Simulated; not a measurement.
**B on Pt(100): change of the work function**

Wanted: Δφ(θ) for B/Pt(100), starting from the hollow site.

Method: plane-wave DFT, PBE, built-in PAW.

**1. The starting structure**

The cell holds 4 atoms: 4 Pt. Its edges and angles: a = 2.772 Å, b = 2.772 Å, c = 23.880 Å, α = 90.0°, β = 90.0°, γ = 90.0°. Vacuum lies along c.

**2. The clean slab**

The bare slab comes first, as the zero from which every change is counted. The two lowest layers are held at bulk places and the upper ones relax. The dipole correction removes the false field that a one-sided slab makes across the periodic vacuum, so each face gets a flat vacuum level of its own.

The input, input.yaml:

```yaml
crystal:
  lattice:
    - [2.7718585823, 0.0, 0.0]
    - [0.0, 2.7718585823, 0.0]
    - [0.0, 0.0, 23.88]
  atoms:
    - { symbol: Pt, position: [0.5, 0.5, 0.3768844221] }
    - { symbol: Pt, position: [0.0, 0.0, 0.458961474] }
    - { symbol: Pt, position: [0.5, 0.5, 0.541038526] }
    - { symbol: Pt, position: [0.0, 0.0, 0.6231155779] }
kpoints:
  mp_grid: { grid: [12, 12, 1] }
hamiltonian:
  xc: pbe
scf:
  occupations: { method: fermi_dirac, width: 0.1 }
  convergence: { dr2_threshold: 1.0e-08 }
efield:
  axis: 3
  dipole_correction: true
  ramp_position: 0.97
  ramp_width: 0.06
relax:
  f_tol: 0.02
  max_steps: 60
  constraints: [{ sites: [0, 1] }]
output:
  write_potential: true
  write_density: true
  volumetric_format: npy
```

Started as:

```bash
dft run input.yaml --threads 4 --pin off --max-ram 16384MiB --backend cpu --events-out ev --progress --plain --runs-dir out
```

Numbers of over 12 decimals in the logs are rounded to 6 here.

What it wrote:

```text
Engine: dft, aarch64-unknown-linux-gnu
Pseudopotentials: kind: paw
Pseudopotential: Pt, paw, valence charge 18, recommended cutoff 420 eV (normal), Pt.paw
Functional definition: PBE
  parameter kappa = 0.804
  parameter beta = 0.066725
  exchange = pbe_x(kappa = kappa, mu = beta*pi^2/3)
  correlation = pbe_c(beta = beta)
Crystal: 4 atoms, lattice volume = 183.475 Å³
Basis set: ecut = 420 eV, 3659 PW (Γ), exchange–correlation on 40×40×320 points (8 copies of the dense FFT grid, shifted against one another)
Bands: 44, of which v1, the nominal top of the filled ones, is band 36 counted from 1 (35 counted from 0)
Symmetry: 8 space group operations
k-points: 28 of 144
Non-local potential: Pt, projectors of the file, l = 0: 3, l = 1: 2, l = 2: 2, l = 3: 1
PAW form: soft (Blöchl's): semilocal exchange-correlation on the pseudo side does not see the compensation charge
PAW one-centre angular grid: Pt, 590 points (default); XC on 64 Gauss nodes
Initial density: superposition of atomic densities (neutral atoms: chi_scale 0, normalization atom), corrected by the library's trained network
Initial wavefunctions: pseudopotential atomic-orbital guess
Functional: x = pbe(κ = 0.804, μ = 0.219515), c = pbe(β = 0.066725)
SCF iter   1: F=—  HF=-50090.468609 eV  |F-HF|=—  |Δ(HF+E_count)|=         —  Δρ=8.04e-3  dr2=7.30e-1  ethr=1.77e-3  p=0.000 e·Å  D=1.04e-13 V/Å  ΔV_dip=-0.00 eV  dr2_dipole=4.98e-7  V_vac-E_F(+/−)=5.19/5.19 eV  ⟨swp⟩=8.3  Hψ=5558  notcnv=0  defer=9
efield: sawtooth ramp at fractional position 0.9700 (set: `efield.ramp_position`, or a place that a band, a saddle search or an elastic batch's reference lends), width 0.0600; the density the first Hamiltonian is built on has a dipole p = 0.000 e·Å; the dipole correction subtracts the counter field D = 1.04e-13 V/Å, which shifts the + side's vacuum level by -0.00 eV against the − side's; the planar-averaged density in the ramp window peaks in size at 3.8e-6 e/Å³
preconditioner: auto → LDOS  [metal: Δε(μ)=0.022 eV  Ē_g=7.459 eV  σ=0.100 eV  W_gap=0.05  n_scr=36 (ndim 8)  ℏωp=17.3 eV  f_vac=0.607  D(μ)=6.87/eV (n_scr^D=54)  β→1.0]
SCF iter   2: F=—  HF=-50090.449355 eV  |F-HF|=—  |Δ(HF+E_count)|=   1.93e-2  Δρ=5.49e-3  dr2=9.54e-2  ethr=1.01e-3  p=0.000 e·Å  D=3.52e-5 V/Å  ΔV_dip=-0.00 eV  dr2_dipole=5.42e-7  V_vac-E_F(+/−)=5.66/5.67 eV  ⟨swp⟩=2.4  Hψ=1628  notcnv=0  defer=30
SCF iter   3: F=—  HF=-50090.441055 eV  |F-HF|=—  |Δ(HF+E_count)|=   8.30e-3  Δρ=1.95e-3  dr2=6.90e-2  ethr=1.33e-4  p=0.000 e·Å  D=4.87e-6 V/Å  ΔV_dip=-0.00 eV  dr2_dipole=4.18e-8  V_vac-E_F(+/−)=5.55/5.55 eV  ⟨swp⟩=2.0  Hψ=1911  notcnv=0  defer=30
SCF iter   4: F=—  HF=-50090.437309 eV  |F-HF|=—  |Δ(HF+E_count)|=   3.75e-3  Δρ=6.62e-4  dr2=1.10e-3  ethr=9.59e-5  p=0.000 e·Å  D=7.89e-7 V/Å  ΔV_dip=-0.00 eV  dr2_dipole=9.83e-10  V_vac-E_F(+/−)=5.66/5.66 eV  ⟨swp⟩=1.8  Hψ=1304  notcnv=0  defer=30
SCF iter   5: F=—  HF=-50090.437574 eV  |F-HF|=—  |Δ(HF+E_count)|=   2.65e-4  Δρ=2.48e-4  dr2=1.11e-4  ethr=1.52e-6  p=0.000 e·Å  D=8.19e-7 V/Å  ΔV_dip=-0.00 eV  dr2_dipole=2.05e-10  V_vac-E_F(+/−)=5.65/5.65 eV  ⟨swp⟩=2.8  Hψ=2122  notcnv=0  defer=30
SCF iter   6: F=—  HF=-50090.437595 eV  |F-HF|=—  |Δ(HF+E_count)|=   2.06e-5  Δρ=5.85e-5  dr2=1.53e-5  ethr=1.55e-7  p=-0.000 e·Å  D=-4.67e-8 V/Å  ΔV_dip=0.00 eV  dr2_dipole=3.46e-11  V_vac-E_F(+/−)=5.64/5.64 eV  ⟨swp⟩=2.1  Hψ=1826  notcnv=0  defer=30
SCF iter   7: F=—  HF=-50090.437619 eV  |F-HF|=—  |Δ(HF+E_count)|=   2.43e-5  Δρ=2.04e-5  dr2=1.14e-6  ethr=2.12e-8  p=-0.000 e·Å  D=-2.67e-7 V/Å  ΔV_dip=0.00 eV  dr2_dipole=3.82e-11  V_vac-E_F(+/−)=5.64/5.64 eV  ⟨swp⟩=2.3  Hψ=1864  notcnv=0  defer=30
SCF iter   8: F=—  HF=-50090.437617 eV  |F-HF|=—  |Δ(HF+E_count)|=   1.89e-6  Δρ=8.32e-6  dr2=3.11e-7  ethr=1.58e-9  p=0.000 e·Å  D=8.03e-9 V/Å  ΔV_dip=-0.00 eV  dr2_dipole=2.56e-13  V_vac-E_F(+/−)=5.64/5.64 eV  ⟨swp⟩=3.0  Hψ=2287  notcnv=0  defer=28
SCF iter   9: F=—  HF=-50090.437617 eV  |F-HF|=—  |Δ(HF+E_count)|=   1.58e-8  Δρ=1.89e-6  dr2=2.08e-8  ethr=4.31e-10  p=-0.000 e·Å  D=-4.39e-8 V/Å  ΔV_dip=0.00 eV  dr2_dipole=1.32e-12  V_vac-E_F(+/−)=5.64/5.64 eV  ⟨swp⟩=2.0  Hψ=1753  notcnv=0  defer=28
SCF iter  10: F=-50090.437617 eV  HF=-50090.437617 eV  |F-HF|=2.75e-9  |Δ(HF+E_count)|=   8.80e-9  Δρ=3.52e-7  dr2=3.02e-10  ethr=1.39e-11  p=-0.000 e·Å  D=-1.79e-8 V/Å  ΔV_dip=0.00 eV  dr2_dipole=1.19e-13  V_vac-E_F(+/−)=5.64/5.64 eV  ⟨swp⟩=10.2  Hψ=8697  notcnv=0
SCF 1 converged in 10 iterations: F = -50090.437617 eV  dr2 = 3.02e-10
  greatest PAW one-centre occupation: 1.000 electrons in one spin orbital (limit 2), on the Pt atom at site 2 (counted from 0), in its partial waves of l = 0
relax step   1: F+E_penalty+E_count = -50090.43761743 eV  Δ(F+E_penalty+E_count) = +0.000e0 eV  max|allowed force component| = 2.113e-1 eV/Å  Δτ_max = 0.0000 Å  (10 SCF iters, accepted)
Initial density: handed on by an earlier stage of this run
Initial wavefunctions: those handed on with the density
iter 1 solved again at ethr=1.68e-4 eV; its pass at ethr=3.10e-3 eV (dr2=1.21e-1 eV) is discarded
SCF iter   1: F=—  HF=-50090.448861 eV  |F-HF|=—  |Δ(HF+E_count)|=         —  Δρ=7.20e-3  dr2=1.44e-1  ethr=1.68e-4  p=0.000 e·Å  D=1.16e-7 V/Å  ΔV_dip=-0.00 eV  dr2_dipole=2.86e-2  V_vac-E_F(+/−)=5.68/5.68 eV  ⟨swp⟩=2.0  Hψ=4900  notcnv=0  defer=32
efield: sawtooth ramp at fractional position 0.9700 (set: `efield.ramp_position`, or a place that a band, a saddle search or an elastic batch's reference lends), width 0.0600; the density the first Hamiltonian is built on has a dipole p = 0.000 e·Å; the dipole correction subtracts the counter field D = 1.16e-7 V/Å, which shifts the + side's vacuum level by -0.00 eV against the − side's; the planar-averaged density in the ramp window peaks in size at 7.2e-7 e/Å³
eigensolver tolerance schedule calibrated: the retry pair's looser diagonalisation under-reported the residual by θ = 0.16 (0.12/decade); ethr = c·dr2/N_el runs at the constant in force after the calibration composes with the one it found (an armed cap, an earlier calibration), c = 6.5e-2
preconditioner: auto → LDOS  [metal: Δε(μ)=0.007 eV  Ē_g=7.403 eV  σ=0.100 eV  W_gap=0.02  n_scr=36 (ndim 8)  ℏωp=17.3 eV  f_vac=0.602  D(μ)=7.40/eV (n_scr^D=64)  β→1.0]
SCF iter   2: F=—  HF=-50090.446790 eV  |F-HF|=—  |Δ(HF+E_count)|=   2.07e-3  Δρ=3.16e-3  dr2=5.27e-2  ethr=1.30e-4  p=0.004 e·Å  D=4.28e-3 V/Å  ΔV_dip=-0.10 eV  dr2_dipole=1.12e-2  V_vac-E_F(+/−)=5.57/5.67 eV  ⟨swp⟩=2.0  Hψ=2079  notcnv=0  defer=32
[...]
SCF iter   4: F=—  HF=-50090.445358 eV  |F-HF|=—  |Δ(HF+E_count)|=   1.13e-3  Δρ=1.63e-4  dr2=6.22e-5  ethr=9.24e-6  p=-0.000 e·Å  D=-5.09e-5 V/Å  ΔV_dip=0.00 eV  dr2_dipole=3.74e-6  V_vac-E_F(+/−)=5.65/5.65 eV  ⟨swp⟩=2.0  Hψ=1819  notcnv=0  defer=33
SCF iter   5: F=—  HF=-50090.445347 eV  |F-HF|=—  |Δ(HF+E_count)|=   1.14e-5  Δρ=5.80e-5  dr2=2.88e-5  ethr=8.64e-8  p=-0.000 e·Å  D=-5.54e-5 V/Å  ΔV_dip=0.00 eV  dr2_dipole=1.59e-7  V_vac-E_F(+/−)=5.65/5.65 eV  ⟨swp⟩=3.0  Hψ=2355  notcnv=0  defer=33
SCF iter   6: F=—  HF=-50090.445350 eV  |F-HF|=—  |Δ(HF+E_count)|=   3.11e-6  Δρ=2.93e-5  dr2=1.00e-5  ethr=4.00e-8  p=-0.000 e·Å  D=-9.50e-5 V/Å  ΔV_dip=0.00 eV  dr2_dipole=4.97e-10  V_vac-E_F(+/−)=5.65/5.65 eV  ⟨swp⟩=1.0  Hψ=1199  notcnv=0  defer=33
SCF iter   7: F=—  HF=-50090.445343 eV  |F-HF|=—  |Δ(HF+E_count)|=   6.53e-6  Δρ=1.44e-5  dr2=1.38e-6  ethr=1.39e-8  p=-0.000 e·Å  D=-1.18e-4 V/Å  ΔV_dip=0.00 eV  dr2_dipole=5.10e-9  V_vac-E_F(+/−)=5.65/5.65 eV  ⟨swp⟩=1.1  Hψ=1219  notcnv=0  defer=33
SCF iter   8: F=—  HF=-50090.445344 eV  |F-HF|=—  |Δ(HF+E_count)|=   6.77e-7  Δρ=5.00e-6  dr2=9.92e-8  ethr=1.91e-9  p=-0.000 e·Å  D=-1.35e-4 V/Å  ΔV_dip=0.00 eV  dr2_dipole=3.42e-10  V_vac-E_F(+/−)=5.65/5.65 eV  ⟨swp⟩=2.0  Hψ=1449  notcnv=0  defer=33
SCF iter   9: F=—  HF=-50090.445344 eV  |F-HF|=—  |Δ(HF+E_count)|=   1.17e-7  Δρ=1.59e-6  dr2=1.06e-8  ethr=1.38e-10  p=-0.000 e·Å  D=-1.32e-4 V/Å  ΔV_dip=0.00 eV  dr2_dipole=1.56e-10  V_vac-E_F(+/−)=5.65/5.65 eV  ⟨swp⟩=2.1  Hψ=1693  notcnv=0  defer=33
SCF iter  10: F=-50090.445344 eV  HF=-50090.445344 eV  |F-HF|=4.93e-9  |Δ(HF+E_count)|=   2.56e-8  Δρ=6.75e-7  dr2=2.59e-9  ethr=1.39e-11  p=-0.000 e·Å  D=-1.31e-4 V/Å  ΔV_dip=0.00 eV  dr2_dipole=4.34e-11  V_vac-E_F(+/−)=5.65/5.65 eV  ⟨swp⟩=9.1  Hψ=7976  notcnv=0
SCF 3 converged in 10 iterations: F = -50090.445344 eV  dr2 = 2.59e-9
relax step   3: F+E_penalty+E_count = -50090.44534417 eV  Δ(F+E_penalty+E_count) = -7.708e-3 eV  max|allowed force component| = 2.648e-2 eV/Å  Δτ_max = 0.0673 Å  (10 SCF iters, accepted)
SCF iter   1: F=—  HF=-50090.445437 eV  |F-HF|=—  |Δ(HF+E_count)|=         —  Δρ=3.18e-4  dr2=1.94e-4  ethr=7.05e-6  p=-0.000 e·Å  D=-1.31e-4 V/Å  ΔV_dip=0.00 eV  dr2_dipole=2.64e-5  V_vac-E_F(+/−)=5.66/5.65 eV  ⟨swp⟩=2.1  Hψ=2394  notcnv=0  defer=32
efield: sawtooth ramp at fractional position 0.9700 (set: `efield.ramp_position`, or a place that a band, a saddle search or an elastic batch's reference lends), width 0.0600; the density the first Hamiltonian is built on has a dipole p = -0.000 e·Å; the dipole correction subtracts the counter field D = -1.31e-4 V/Å, which shifts the + side's vacuum level by +0.00 eV against the − side's; the planar-averaged density in the ramp window peaks in size at 4.8e-7 e/Å³
preconditioner: auto → LDOS  [metal: Δε(μ)=0.022 eV  Ē_g=7.459 eV  σ=0.100 eV  W_gap=0.06  n_scr=36 (ndim 8)  ℏωp=17.3 eV  f_vac=0.605  D(μ)=7.26/eV (n_scr^D=64)  β→1.0]
SCF iter   2: F=—  HF=-50090.445425 eV  |F-HF|=—  |Δ(HF+E_count)|=   1.19e-5  Δρ=1.34e-4  dr2=8.54e-5  ethr=2.70e-7  p=0.000 e·Å  D=5.04e-5 V/Å  ΔV_dip=-0.00 eV  dr2_dipole=1.99e-5  V_vac-E_F(+/−)=5.65/5.65 eV  ⟨swp⟩=2.9  Hψ=2553  notcnv=0  defer=32
SCF iter   3: F=—  HF=-50090.445416 eV  |F-HF|=—  |Δ(HF+E_count)|=   9.02e-6  Δρ=4.28e-5  dr2=1.09e-5  ethr=1.19e-7  p=-0.000 e·Å  D=-1.63e-4 V/Å  ΔV_dip=0.00 eV  dr2_dipole=2.88e-7  V_vac-E_F(+/−)=5.66/5.65 eV  ⟨swp⟩=2.0  Hψ=1825  notcnv=0  defer=32
SCF iter   4: F=—  HF=-50090.445411 eV  |F-HF|=—  |Δ(HF+E_count)|=   5.54e-6  Δρ=1.49e-5  dr2=5.94e-7  ethr=1.51e-8  p=-0.000 e·Å  D=-1.36e-4 V/Å  ΔV_dip=0.00 eV  dr2_dipole=3.80e-9  V_vac-E_F(+/−)=5.66/5.65 eV  ⟨swp⟩=2.0  Hψ=1747  notcnv=0  defer=32
SCF iter   5: F=—  HF=-50090.445412 eV  |F-HF|=—  |Δ(HF+E_count)|=   1.84e-6  Δρ=5.87e-6  dr2=3.03e-7  ethr=8.25e-10  p=-0.000 e·Å  D=-1.31e-4 V/Å  ΔV_dip=0.00 eV  dr2_dipole=1.47e-9  V_vac-E_F(+/−)=5.66/5.65 eV  ⟨swp⟩=2.9  Hψ=2117  notcnv=0  defer=32
SCF iter   6: F=—  HF=-50090.445412 eV  |F-HF|=—  |Δ(HF+E_count)|=   4.17e-8  Δρ=3.53e-6  dr2=1.11e-7  ethr=4.20e-10  p=-0.000 e·Å  D=-1.33e-4 V/Å  ΔV_dip=0.00 eV  dr2_dipole=7.73e-10  V_vac-E_F(+/−)=5.66/5.65 eV  ⟨swp⟩=1.1  Hψ=1201  notcnv=0  defer=32
SCF iter   7: F=-50090.445413 eV  HF=-50090.445413 eV  |F-HF|=8.53e-9  |Δ(HF+E_count)|=   3.68e-8  Δρ=1.34e-6  dr2=8.34e-9  ethr=1.39e-11  p=-0.000 e·Å  D=-1.32e-4 V/Å  ΔV_dip=0.00 eV  dr2_dipole=3.90e-12  V_vac-E_F(+/−)=5.66/5.65 eV  ⟨swp⟩=9.0  Hψ=8757  notcnv=0
SCF 4 converged in 7 iterations: F = -50090.445413 eV  dr2 = 8.34e-9
relax step   4: F+E_penalty+E_count = -50090.44541254 eV  Δ(F+E_penalty+E_count) = -6.837e-5 eV  max|allowed force component| = 8.249e-4 eV/Å  Δτ_max = 0.0046 Å  (7 SCF iters, accepted)
NSCF: frozen V_eff on 28 k-points
the band table was solved once a step of the walk had ended and its energy, with any forces and stress, was formed, with the checks that follow a solve (6532 applications of the Hamiltonian). They found nothing against the state; the energy, forces and stress were not computed again (output.eigenvalues in the input reference)
WARN: The output density's exchange-correlation potential varies sharply where the density is thin. Do not read a vacuum level from v_tot or v_xc, or from such a field of the output density. On a cell that repeats whose density bears no net charge and no dipole along the vacuum's axis use v_es (v_loc + v_h of the components); under efield.dipole_correction with no amplitude use v_es + v_field, which holds any externa [...]
SCF converged after 7 iterations
Free energy (F): -50090.445413 eV
Harris-Foulkes:  -50090.445413 eV  (|F-HF|=8.53e-9)
Internal energy: -50090.216692 eV  (E = F + TS)
E sigma→0 (E₀):  -50090.331052 eV
Entropy (-TS):   -0.228721 eV (-57.180 meV/atom)
Fermi energy:    3.855133 eV
Dipole field:    D = -0.000129 V/Å  (p = -0.000131 e·Å, saw-weighted, corrected)
Work function:   Φ+ = 5.6553 eV   Φ− = 5.6522 eV
Levels:          The Fermi level and band energies are counted from a zero that moves with the ramp; work functions are not
--- Per-component energies (eV) ---
  E_band       = -1889.403345
  E_kinetic    = 2546.711662
  E_local      = -116444.306202  (includes V_loc(G=0)·N_el)
  E_nonlocal   = 801.046174
  E_hartree    = 56784.297527
  E_xc         = -1043.845394
  E_vxc        = -1206.741734  (∫ρ·V_xc dr)
  E_paw        = -37816.425362  (= ΣΔE_a)
  E_vpaw       = -1154.697666  (= ΣTr[D̂ρ^β])
  E_aug_tail   = 0.000804  (compensation charges beyond the density's cutoff)
  E_efield     = 0.000000  (sawtooth field / dipole correction)
  E_vefield    = 0.000241  (∫n·V_field dr)
  E_ewald      = 45082.304099
  E_smearing   = -0.228721  (= −TS)
  E_closure    = -0.000000  (closes the sum)
  Σ components = -50090.445413   (vs F -50090.445413, Δ=0.00e0)
--- Forces (eV/Å), atoms counted from 1 ---
  atom   1  Pt    -0.00000000     0.00000000    -0.09145915
  atom   2  Pt     0.00000000     0.00000000     0.09063185
  atom   3  Pt     0.00000000     0.00000000     0.00002566
  atom   4  Pt     0.00000000     0.00000000     0.00082491
  max |Σ_I F_I| component: 2.33e-5 eV/Å
--- Band table (eV; the first three rows and the last of 28) ---
  k-point 0: bands = [... 32 lower, 3.1245, 3.2159, 3.2159, 3.8341, 4.0018, 4.1157, 4.1157, 4.1269, ... 4 higher]
  k-point 1: bands = [... 32 lower, 2.7441, 2.7810, 3.4747, 3.5937, 3.6566, 3.8896, 4.1778, 4.7078, ... 4 higher]
  k-point 2: bands = [... 32 lower, 2.4631, 2.4811, 3.4027, 3.4128, 3.4257, 3.8354, 4.1687, 5.6199, ... 4 higher]
  k-point 27: bands = [... 32 lower, 4.3781, 4.3925, 4.9579, 4.9788, 7.2040, 7.2040, 9.9928, 9.9928, ... 4 higher]
--- Relaxed structure (4 steps of the walk, 4 accepted, 0 SCFs on fresh bases) ---
  F+E_penalty+E_count = -50090.44541254 eV   max|allowed force component| = 8.249e-4 eV/Å
  atoms:
    - { symbol: Pt, position: [0.5, 0.5, 0.3768844221] }
    - { symbol: Pt, position: [0.0, 0.0, 0.458961474] }
    - { symbol: Pt, position: [0.5, 0.5, 0.542925] }
    - { symbol: Pt, position: [0, 0.0, 0.625565] }
```

Elapsed: 26 s, on 4 threads of Arm Neoverse V1, shared host; peak memory 0.54 GiB; 1.7 min of CPU time.

Step by step:

```tsv
step	energy less that of the first step (eV)	largest force component (eV/Å)
1	0.0000	0.2113
2	0.0000	0.1645
3	-0.0077	0.0265
4	-0.0078	0.0008
```

The run keeps the 8 symmetry operations that it works with, so distortions that break them were not tested.

The atoms that moved most (Å):

```tsv
atom	dx	dy	dz	length
Pt4	0.000	0.000	0.058	0.058
Pt3	0.000	0.000	0.045	0.045
```

Numbers from this step:

```
energy at zero smearing   : -50090.3311 eV
work function, upper face : 5.655 eV
dipole along the normal   : -1.31e-4 e·Å
```

Running mean over 1.96 Å of the planar mean; the ramp of the sawtooth is left out. The electron's electrostatic potential energy less the Fermi level by z:

z (Å), electron's electrostatic potential energy less the Fermi level (eV) and a bar from the least value:
```
      3.0        5.7 ##############################
      3.5        5.7 ##############################
      4.0        5.7 ##############################
      4.5        5.7 ##############################
      5.0        5.6 ##############################
      5.5        5.6 ##############################
      6.0        5.6 ##############################
      6.5        5.5 ##############################
      7.0        5.0 #############################
      7.5        2.6 #########################
      8.0       -3.0 ###############
      8.5       -8.8 ######
      9.0      -11.3 #
      9.5      -11.8 #
     10.0      -12.0 
     10.5      -12.1 
     11.0      -12.1 
     11.5      -11.9 
     12.0      -11.7 #
     12.5      -11.9 
     13.0      -12.1 
     13.5      -12.0 
     14.0      -11.8 #
     14.5      -11.7 #
     15.0      -11.1 ##
     15.5       -8.2 #######
     16.0       -2.2 #################
     16.5        3.1 ##########################
     17.0        5.1 #############################
     17.5        5.5 ##############################
     18.0        5.6 ##############################
     18.5        5.6 ##############################
     19.0        5.7 ##############################
     19.5        5.7 ##############################
     20.0        5.7 ##############################
     20.5        5.7 ##############################
```

The relaxation took 4 steps and lowered the energy by 0.0078 eV; the largest force on the free atoms ends at 8.2e-4 eV/Å.

The work function of the upper face is 5.66 eV.

(Part 1 of 4 ends here.)

[Logs are printed without paths, hosts, clocks, repeated set-up lines and the standing remarks that a program may print on its own settings, such as how far it seeks lower states.]

[Hosts, paths, dates, database ids (printed as entryN), source tags and the programs' standing remarks are cut or masked in the printed files.]

[Maps of the electrostatic potential energy from the program leave out the sawtooth potential of an applied field or a dipole correction, so their vacuum need not be flat; planar profiles and work functions include it.]
